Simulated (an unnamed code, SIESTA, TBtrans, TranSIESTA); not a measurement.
# Transport through BN in line between two Sn chains (relaxed at zero bias, lead layers held), part 3 of 4

Aim: how much does the transmission of BN in line between two Sn chains (relaxed at zero bias, lead layers held) hang on the level of theory, and what does each level cost? The current runs along the third cell vector; the first and last atoms are layers of the leads.

SIESTA 5.4.2, the unnamed code, TranSIESTA 5.4.2 and TBtrans 5.4.2; PBE, numerical atomic orbitals (DZP), PseudoDojo norm-conserving files converted to PSML; other levels are named step by step (the session's first sound run).

So far, transmission at the Fermi level: step 3 (the same cell by plane waves) 1.24.

## Step 6: Transmission at zero bias, case PBE, DZP

This step: PBE, numerical atomic orbitals (DZP), PseudoDojo norm-conserving files converted to PSML; open system by non-equilibrium Green functions (TBtrans 5.4.2).

With the Hamiltonian fixed, the transmission follows on an energy grid along the real axis; no further self-consistency is needed.

The input, TBT.fdf:

```
TS.Voltage 0 eV
%block TBT.k
  1 0 0 0.0
  0 1 0 0.0
  0 0 1 0.0
%endblock TBT.k
%block TBT.Contour.line
  from -2.0125 eV to 2.0125 eV
  delta 0.025 eV
  method mid-rule
%endblock TBT.Contour.line
TBT.T.Bulk true
TBT.DOS.Gf true
TBT.T.Eig 3
TBT.Elecs.Eta 0.0001 eV
TBT.DOS.A true
TBT.Current.Orb true
%include DEV.fdf
```

The run is started by

```bash
$ OMP_NUM_THREADS=1 mpirun -n 4 tbtrans TBT.fdf > dzp.tbt0.out
```

Log:

```text
[set-up: chosen lines alone; mixer, timer, moment and ruler lines and repeats of a warning are left out throughout]
                           *  WELCOME TO TBtrans  *
reinit: Reading from file TBT.fdf
reinit: System Label: DEV
tbt: Number of transport k-points = 1
tbt: Electronic temperature (reference)             =  300.0000 K
tbt: No applied bias
tbt:           >> Electrodes <<
tbt: >> Left
tbt:   Chemical shift                               =    0.000000 eV
tbt:   Electronic temperature                       =  300.000000 K
tbt:   Electrode self-energy imaginary Eta          =  0.1000E-03 eV
tbt: >> Right
tbt:   Chemical shift                               =    0.000000 eV
tbt:   Electronic temperature                       =  300.000000 K
tbt:   Electrode self-energy imaginary Eta          =  0.1000E-03 eV
ts:              >> TBtrans contour <<
 Left principal cell is perfect!
 Right principal cell is perfect!
Region (6): [A]-device
  [ 4 -- 9 ]
  [ 1 -- 3 ]
  [ 4 -- 6 ]
  [ 10 -- 12 ]
  [ 8 -- 9 ]
Region (3): [TRI] device region
tbt: Estimated file size of DEV.TBT.nc: 4.795 MB
[...]
Currents (ensure entire Fermi function window):
Left -> Right, V [V] / I [A]:  0.00000     V /  0.00000     A
Left -> Right, V [V] / P [W]:  0.00000     V /  0.00000     W
```

Numbers from this step:

```
transmission at the Fermi level : 1.168
open channels of the lead       : 2.999
conductance                     : 1.167 G₀
thermopower                     : -0.1605 μV/K
```

One spin. The transmission by energy, zero at the Fermi level:

```csv
energy (eV),transmission
-2.000,0.0716
-1.900,0.0716
-1.800,0.0716
-1.700,0.0716
-1.600,0.0715
-1.500,0.0714
-1.400,0.0713
-1.300,0.0712
-1.200,0.0711
-1.100,0.0710
-1.000,0.0709
-0.900,0.0708
-0.800,0.0918
-0.700,0.446
-0.600,0.755
-0.500,0.953
-0.400,1.06
-0.300,1.12
-0.200,1.15
-0.100,1.16
0.000,1.17
0.050,1.17
0.100,1.17
0.200,1.16
0.300,1.16
0.400,1.15
0.500,1.13
0.600,1.12
0.700,1.11
0.800,1.10
0.900,1.09
1.000,1.09
1.100,1.09
1.200,1.09
1.300,1.09
1.400,1.09
1.500,1.10
1.600,1.11
1.700,1.11
1.800,1.12
1.900,1.12
2.000,1.12
```

Mulliken DOS an atom, one spin over height of the atomic layer and energy from the Fermi level.

Ten even steps from '_' (0.03 states/eV) to '@' (1.52 states/eV), each cell a mean:
```
--::____::--
--::____::::
::::____::::
::::____--..
..::____--..
..::____--..
..::____--..
..::____==..
..--____==..
..--____==::
..==____==--
::==____====
==**____==++
####..__==**
@@##____--**
::..______..
____________
____________
____________
____________
____________
____________
```
Columns: height of the atomic layer (Å) from 9.66 to 20.5 (not evenly spaced); rows upwards: energy from the Fermi level (eV) from -2 to 2.

One spin. Open channels of the lead against energy, zero at the Fermi level:

```csv
energy (eV),open channels of the lead
-2.000,1.000
-1.800,1.000
-1.600,1.000
-1.400,1.000
-1.200,1.000
-1.000,1.000
-0.800,2.99
-0.600,3.00
-0.400,3.00
-0.200,3.00
0.000,3.00
0.200,3.00
0.400,3.00
0.600,3.00
0.800,3.00
1.000,3.00
1.200,3.00
1.400,3.00
1.600,3.00
1.800,3.00
2.000,3.00
```

One spin; device region. The density of states, device by energy, zero at the Fermi level; read off at these points:

energy (eV), density of states, device (states/eV) and a bar:
```
    -2.00       0.31 
    -1.80       0.31 
    -1.60       0.31 
    -1.40       0.31 
    -1.20       0.31 
    -1.00       0.31 
    -0.80       1.51 ########
    -0.62       4.79 ##############################
    -0.60       4.78 ##############################
    -0.40       3.94 ########################
    -0.20       3.14 ###################
     0.00       2.61 ###############
     0.20       2.23 #############
     0.40       1.96 ###########
     0.60       1.78 ##########
     0.80       1.68 #########
     1.00       1.66 #########
     1.20       1.70 #########
     1.40       1.77 ##########
     1.60       1.87 ##########
     1.80       1.97 ###########
     2.00       2.06 ############
```

Table of eigenchannel transmission by energy, zero at the Fermi level:

```
energy (eV)  channel 1  channel 2  channel 3
     -2.000     0.0716    9.8e-13    8.9e-14
     -1.900     0.0716    9.6e-13    8.2e-14
     -1.800     0.0716    9.5e-13    7.4e-14
     -1.700     0.0716    9.4e-13    6.6e-14
     -1.600     0.0715    9.2e-13    6.0e-14
     -1.500     0.0714    9.1e-13    1.1e-13
     -1.400     0.0713    9.0e-13    3.1e-13
     -1.300     0.0712    9.3e-13    9.3e-13
     -1.200     0.0711    3.1e-12    3.1e-12
     -1.100     0.0710    1.2e-11    1.2e-11
     -1.000     0.0709    6.5e-11    6.5e-11
     -0.900     0.0708    7.5e-10    7.5e-10
     -0.800     0.0706     0.0106     0.0106
     -0.700      0.188      0.188     0.0705
     -0.600      0.342      0.342     0.0704
     -0.500      0.442      0.442     0.0702
     -0.400      0.496      0.496     0.0701
     -0.300      0.525      0.525     0.0699
     -0.200      0.539      0.539     0.0698
     -0.100      0.546      0.546     0.0697
      0.000      0.549      0.549     0.0695
      0.100      0.549      0.549     0.0694
      0.200      0.547      0.547     0.0693
      0.300      0.543      0.543     0.0693
      0.400      0.538      0.538     0.0692
      0.500      0.533      0.533     0.0692
      0.600      0.527      0.527     0.0692
      0.700      0.521      0.521     0.0692
      0.800      0.517      0.517     0.0693
      0.900      0.513      0.513     0.0694
      1.000      0.510      0.510     0.0696
      1.100      0.509      0.509     0.0698
      1.200      0.508      0.508     0.0700
      1.300      0.509      0.509     0.0703
      1.400      0.511      0.511     0.0707
      1.500      0.514      0.514     0.0712
      1.600      0.517      0.517     0.0717
      1.700      0.520      0.520     0.0722
      1.800      0.523      0.523     0.0729
      1.900      0.523      0.523     0.0736
      2.000      0.522      0.522     0.0744
```

The conductance is 1.17 G0. The largest eigenchannels at the Fermi level pass 0.55, 0.55 and 0.070. By hand: With G0 = 2e²/h = 77.48 µS, G = 1.17 × 77.48 µS = 90.4 µS, a resistance of 11.1 kΩ. The shot noise follows from the channels: F = ΣT(1 − T)/ΣT = 0.560 / 1.17 = 0.48.

## Step 7: Self-consistent junction, 0 V, case basis SZP

This step: PBE, numerical atomic orbitals (SZP), PseudoDojo norm-conserving files converted to PSML; open system by non-equilibrium Green functions (TranSIESTA 5.4.2).

Changed here: basis SZP. A smaller basis is cheaper as a rule and a larger one more complete; the conductance shows what that is worth. The electrode was run again at this level first.

The input, DEV.fdf:

```
SystemLabel DEV
NumberOfAtoms 12
NumberOfSpecies 3
%block ChemicalSpeciesLabel
  1 50 Sn
  2 5 B
  3 7 N
%endblock ChemicalSpeciesLabel
LatticeConstant 1.0 Ang
%block LatticeVectors
  9.000000 0.000000 0.000000
  0.000000 9.000000 0.000000
  0.000000 0.000000 30.110600
%endblock LatticeVectors
AtomicCoordinatesFormat Ang
%block AtomicCoordinatesAndAtomicSpecies
  4.500000 4.500000 1.375000 1
  4.500000 4.500000 4.125000 1
  4.500000 4.500000 6.875000 1
  4.500000 4.500000 9.658647 1
  4.500000 4.500000 12.273321 1
  4.500000 4.500000 14.402402 2
  4.500000 4.500000 15.699085 3
  4.500000 4.500000 17.712820 1
  4.500000 4.500000 20.520233 1
  4.500000 4.500000 23.235600 1
  4.500000 4.500000 25.985600 1
  4.500000 4.500000 28.735600 1
%endblock AtomicCoordinatesAndAtomicSpecies
XC.Functional GGA
XC.Authors PBE
PAO.BasisSize SZP
PAO.EnergyShift 0.01 Ry
PAO.SplitNorm 0.15
Mesh.Cutoff 300 Ry
ElectronicTemperature 300 K
Spin non-polarized
MaxSCFIterations 200
SCF.MustConverge true
SCF.DM.Tolerance 0.002
SCF.H.Tolerance 0.03 eV
TS.SCF.DM.Tolerance 0.0001
TS.SCF.H.Tolerance 2.205e-04 Ry
SCF.Mixer.Method Pulay
SCF.Mixer.Weight 0.1
SCF.Mixer.History 10
WriteMullikenPop 1
%block kgrid.MonkhorstPack
  1 0 0 0.0
  0 1 0 0.0
  0 0 5 0.0
%endblock kgrid.MonkhorstPack
%block TS.Elecs
  Left
  Right
%endblock TS.Elecs
%block TS.Elec.Left
  HS ELEC.TSHS
  DM-init bulk
  chemical-potential Left
  semi-inf-direction -A3
  electrode-position 1
  bulk true
  Eta 0.0001 eV
  Out-of-core true
  tbt.Out-of-core false
%endblock TS.Elec.Left
%block TS.Elec.Right
  HS ELEC.TSHS
  DM-init bulk
  chemical-potential Right
  semi-inf-direction +A3
  electrode-position end -1
  bulk true
  Eta 0.0001 eV
  Out-of-core true
  tbt.Out-of-core false
%endblock TS.Elec.Right
%block TS.ChemPots
  Left
  Right
%endblock TS.ChemPots
%block TS.ChemPot.Left
  mu V/2
  contour.eq
    begin
      C-Left
      T-Left
    end
%endblock TS.ChemPot.Left
%block TS.Contour.C-Left
  part circle
  from -50.0 eV + V/2 to -10 kT + V/2
  points 25
  method g-legendre
%endblock TS.Contour.C-Left
%block TS.Contour.T-Left
  part tail
  from prev to inf
  points 10
  method g-fermi
%endblock TS.Contour.T-Left
%block TS.ChemPot.Right
  mu -V/2
  contour.eq
    begin
      C-Right
      T-Right
    end
%endblock TS.ChemPot.Right
%block TS.Contour.C-Right
  part circle
  from -50.0 eV - V/2 to -10 kT - V/2
  points 25
  method g-legendre
%endblock TS.Contour.C-Right
%block TS.Contour.T-Right
  part tail
  from prev to inf
  points 10
  method g-fermi
%endblock TS.Contour.T-Right
TS.Elecs.Neglect.Principal true
TS.Contours.Eq.Pole 2.5 eV
%block TS.Contours.nEq
  neq
%endblock TS.Contours.nEq
%block TS.Contour.nEq.neq
  part line
  from -|V|/2 - 5 kT to |V|/2 + 5 kT
  delta 0.02 eV
  method mid-rule
%endblock TS.Contour.nEq.neq
SaveElectrostaticPotential true
DM.UseSaveDM true
SolutionMethod transiesta
TS.Voltage 0 eV
TS.SCF.dQ.Converge false
TS.Contours.nEq.Eta 0.005 eV
```

The run is started by

```bash
$ OMP_NUM_THREADS=1 mpirun -n 4 siesta DEV.fdf > szp.scf0.out
```

Log:

```text
[...]
initatomlists: Number of atoms, orbitals, and projectors:     12   158   196
siesta: k-grid: Number of k-points = 3
ts: Voltage                                         =    0.0000 Volts
Attempting to read DM, EDM from TSDE file... Failed...
Attempting to read DM from file... Failed...
InitMesh: MESH = 96 x 96 x 320 = 2949120
[...]
iscf     Eharris(eV)        E_KS(eV)     FreeEng(eV)     dDmax    Ef(eV) dHmax(eV)
[...]
ts-scf:   10   -25797.514097   -25797.513668   -25797.513668  0.000405 -4.357333  0.008138
[...]
ts-q:    63.191    41.129     0.795    41.129     0.889  0.433E-02
ts-scf:   13   -25797.514532   -25797.515282   -25797.515282  0.000022 -4.357333  0.000188
[...]
SCF Convergence by DM+H criterion
max |DM_out - DM_in|         :     0.0000222504
max |H_out - H_in|      (eV) :     0.0001882457
     Q(TS) - Q(dev)          :     0.0043258906
SCF cycle converged after 13 iterations
Total charge                  [Q]  :    148.00433
Excess charge                [dQ]  :  4.32589E-03
siesta:         Total =  -21775.301444
siesta:         Fermi =      -4.357333
dhscf: Vacuum level (max, mean) =    0.168487    0.052312 eV
Job completed
```

The open region is not held to a fixed charge; it ends 0.0043 electron over neutrality, which is small. The largest force on an atom between the electrode layers and over 3 Å from them is 2.7 eV/Å.

## Step 8: T(E) at 0 V, case basis SZP

This step: PBE, numerical atomic orbitals (SZP), PseudoDojo norm-conserving files converted to PSML; open system by non-equilibrium Green functions (TBtrans 5.4.2).

TBT.fdf is that of step 6.

The run is started by

```bash
$ OMP_NUM_THREADS=1 mpirun -n 4 tbtrans TBT.fdf > szp.tbt0.out
```

Log:

```text
[set-up: chosen lines alone; mixer, timer, moment and ruler lines and repeats of a warning are left out throughout]
                           *  WELCOME TO TBtrans  *
reinit: Reading from file TBT.fdf
reinit: System Label: DEV
tbt: Number of transport k-points = 1
tbt: Electronic temperature (reference)             =  300.0000 K
tbt: No applied bias
tbt:           >> Electrodes <<
tbt: >> Left
tbt:   Chemical shift                               =    0.000000 eV
tbt:   Electronic temperature                       =  300.000000 K
[...]
tbt:   Chemical shift                               =    0.000000 eV
tbt:   Electronic temperature                       =  300.000000 K
tbt:   Electrode self-energy imaginary Eta          =  0.1000E-03 eV
ts:              >> TBtrans contour <<
 Left principal cell is perfect!
 Right principal cell is perfect!
Region (6): [A]-device
  [ 4 -- 9 ]
  [ 1 -- 3 ]
  [ 4 -- 6 ]
  [ 10 -- 12 ]
  [ 8 -- 9 ]
Region (3): [TRI] device region
tbt: Estimated file size of DEV.TBT.nc: 2.776 MB
[...]
Currents (ensure entire Fermi function window):
Left -> Right, V [V] / I [A]:  0.00000     V /  0.00000     A
Left -> Right, V [V] / P [W]:  0.00000     V /  0.00000     W
```

One spin. Transmission against energy, zero at the Fermi level:

energy (eV), transmission and a bar:
```
   -2.000       0.06 
   -1.800       0.06 
   -1.600       0.06 
   -1.400       0.06 
   -1.200       0.06 
   -1.000       0.06 
   -0.800       0.09 #
   -0.600       0.69 ##################
   -0.400       1.01 ###########################
   -0.200       1.10 ##############################
   -0.025       1.12 ##############################
    0.000       1.12 ##############################
    0.200       1.11 ##############################
    0.400       1.08 #############################
    0.600       1.06 ############################
    0.800       1.04 ############################
    1.000       1.03 ############################
    1.200       1.04 ############################
    1.400       1.05 ############################
    1.600       1.07 #############################
    1.800       1.09 #############################
    2.000       1.10 ##############################
```

The conductance is 1.12 G0, 4.3 % under that of the case PBE, DZP. The largest eigenchannels at the Fermi level pass 0.53, 0.53 and 0.063.

## Step 9: The junction at zero bias, case basis TZP

This step: PBE, numerical atomic orbitals (TZP), PseudoDojo norm-conserving files converted to PSML; open system by non-equilibrium Green functions (TranSIESTA 5.4.2).

Changed here: basis TZP. A smaller basis is cheaper as a rule and a larger one more complete; the conductance shows what that is worth. The electrode was run again at this level first.

Changes to DEV.fdf since step 7:

```diff
@@ -31,3 +31,3 @@
 XC.Authors PBE
-PAO.BasisSize SZP
+PAO.BasisSize TZP
 PAO.EnergyShift 0.01 Ry
```

The run is started by

```bash
$ OMP_NUM_THREADS=1 mpirun -n 4 siesta DEV.fdf > tzp.scf0.out
```

Log:

```text
[...]
initatomlists: Number of atoms, orbitals, and projectors:     12   254   196
siesta: k-grid: Number of k-points = 3
ts: Voltage                                         =    0.0000 Volts
Attempting to read DM, EDM from TSDE file... Failed...
Attempting to read DM from file... Failed...
InitMesh: MESH = 96 x 96 x 320 = 2949120
[...]
iscf     Eharris(eV)        E_KS(eV)     FreeEng(eV)     dDmax    Ef(eV) dHmax(eV)
[...]
ts-scf:   11   -25802.900116   -25802.815376   -25802.815376  0.002561 -4.129217  0.036489
[...]
ts-q:    62.983    40.945     1.024    40.945     1.053  0.368E-02
ts-scf:   14   -25802.844864   -25802.844579   -25802.844579  0.000012 -4.129217  0.000419
[...]
SCF Convergence by DM+H criterion
max |DM_out - DM_in|         :     0.0000115486
max |H_out - H_in|      (eV) :     0.0004187199
     Q(TS) - Q(dev)          :     0.0036797788
SCF cycle converged after 14 iterations
Total charge                  [Q]  :    148.00368
Excess charge                [dQ]  :  3.67978E-03
siesta:         Total =  -21779.017802
siesta:         Fermi =      -4.129217
dhscf: Vacuum level (max, mean) =    0.093120    0.004103 eV
Job completed
```

The open region is not held to a fixed charge; it ends 0.0037 electron over neutrality, which is small.

## Step 10: Transmission at zero bias, case basis TZP

This step: PBE, numerical atomic orbitals (TZP), PseudoDojo norm-conserving files converted to PSML; open system by non-equilibrium Green functions (TBtrans 5.4.2).

TBT.fdf is that of step 8.

The run is started by

```bash
$ OMP_NUM_THREADS=1 mpirun -n 4 tbtrans TBT.fdf > tzp.tbt0.out
```

Log:

```text
[set-up: chosen lines alone; mixer, timer, moment and ruler lines and repeats of a warning are left out throughout]
                           *  WELCOME TO TBtrans  *
reinit: Reading from file TBT.fdf
reinit: System Label: DEV
tbt: Number of transport k-points = 1
tbt: Electronic temperature (reference)             =  300.0000 K
tbt: No applied bias
tbt:           >> Electrodes <<
tbt: >> Left
tbt:   Chemical shift                               =    0.000000 eV
tbt:   Electronic temperature                       =  300.000000 K
[...]
tbt:   Chemical shift                               =    0.000000 eV
tbt:   Electronic temperature                       =  300.000000 K
tbt:   Electrode self-energy imaginary Eta          =  0.1000E-03 eV
ts:              >> TBtrans contour <<
 Left principal cell is perfect!
 Right principal cell is perfect!
Region (6): [A]-device
  [ 4 -- 9 ]
  [ 1 -- 3 ]
  [ 4 -- 6 ]
  [ 10 -- 12 ]
  [ 8 -- 9 ]
Region (3): [TRI] device region
tbt: Estimated file size of DEV.TBT.nc: 7.365 MB
[...]
Currents (ensure entire Fermi function window):
Left -> Right, V [V] / I [A]:  0.00000     V /  0.00000     A
Left -> Right, V [V] / P [W]:  0.00000     V /  0.00000     W
```

One spin. Table of transmission by energy, zero at the Fermi level:

| energy (eV) | transmission |
| --- | --- |
| -2.000 | 0.0719 |
| -1.800 | 0.0720 |
| -1.600 | 0.0718 |
| -1.400 | 0.0716 |
| -1.200 | 0.0713 |
| -1.000 | 0.0710 |
| -0.800 | 0.0909 |
| -0.600 | 0.751 |
| -0.400 | 1.05 |
| -0.200 | 1.14 |
| 0.000 | 1.16 |
| 0.050 | 1.16 |
| 0.200 | 1.16 |
| 0.400 | 1.14 |
| 0.600 | 1.12 |
| 0.800 | 1.10 |
| 1.000 | 1.09 |
| 1.200 | 1.09 |
| 1.400 | 1.10 |
| 1.600 | 1.11 |
| 1.800 | 1.12 |
| 2.000 | 1.12 |

The conductance is 1.16 G0, 0.70 % under that of the case PBE, DZP. The largest eigenchannels at the Fermi level pass 0.54, 0.54 and 0.070.

## Step 11: Self-consistent junction, 0 V, case basis SZ

This step: PBE, numerical atomic orbitals (SZ), PseudoDojo norm-conserving files converted to PSML; open system by non-equilibrium Green functions (TranSIESTA 5.4.2).

Changed here: basis SZ. A smaller basis is cheaper as a rule and a larger one more complete; the conductance shows what that is worth. The electrode was run again at this level first.

Changes to DEV.fdf since step 9:

```diff
@@ -31,3 +31,3 @@
 XC.Authors PBE
-PAO.BasisSize TZP
+PAO.BasisSize SZ
 PAO.EnergyShift 0.01 Ry
```

The run is started by

```bash
$ OMP_NUM_THREADS=1 mpirun -n 4 siesta DEV.fdf > sz.scf0.out
```

Log:

```text
[...]
initatomlists: Number of atoms, orbitals, and projectors:     12    98   196
siesta: k-grid: Number of k-points = 3
ts: Voltage                                         =    0.0000 Volts
Attempting to read DM, EDM from TSDE file... Failed...
Attempting to read DM from file... Failed...
InitMesh: MESH = 96 x 96 x 320 = 2949120
[...]
iscf     Eharris(eV)        E_KS(eV)     FreeEng(eV)     dDmax    Ef(eV) dHmax(eV)
[...]
ts-scf:   11   -25844.730662   -25844.775455   -25844.775455  0.001957 -4.039292  0.019574
[...]
ts-q:    63.354    41.243     0.624    41.243     0.777 -0.223E-02
ts-scf:   14   -25844.788108   -25844.788022   -25844.788022  0.000004 -4.039292  0.000169
[...]
SCF Convergence by DM+H criterion
max |DM_out - DM_in|         :     0.0000038482
max |H_out - H_in|      (eV) :     0.0001689614
     Q(TS) - Q(dev)          :    -0.0022330294
SCF cycle converged after 14 iterations
Total charge                  [Q]  :    147.99777
Excess charge                [dQ]  : -2.23303E-03
siesta:         Total =  -21767.712280
siesta:         Fermi =      -4.039292
dhscf: Vacuum level (max, mean) =    0.317200    0.068406 eV
Job completed
```

The open region is not held to a fixed charge; it ends 0.0022 electron under neutrality, which is small. The largest force on an atom between the electrode layers and over 3 Å from them is 3.6 eV/Å.

(Part 3 of 4 ends here.)

[Logs are printed without paths, hosts, clocks, repeated set-up lines and the standing remarks that a program may print on its own settings, such as how far it seeks lower states.]

[Hosts, paths, dates, database ids (printed as entryN), source tags and the programs' standing remarks are cut or masked in the printed files.]

[The hand estimate by Mott's formula is printed only where it lies within 25 % of the full integral.]
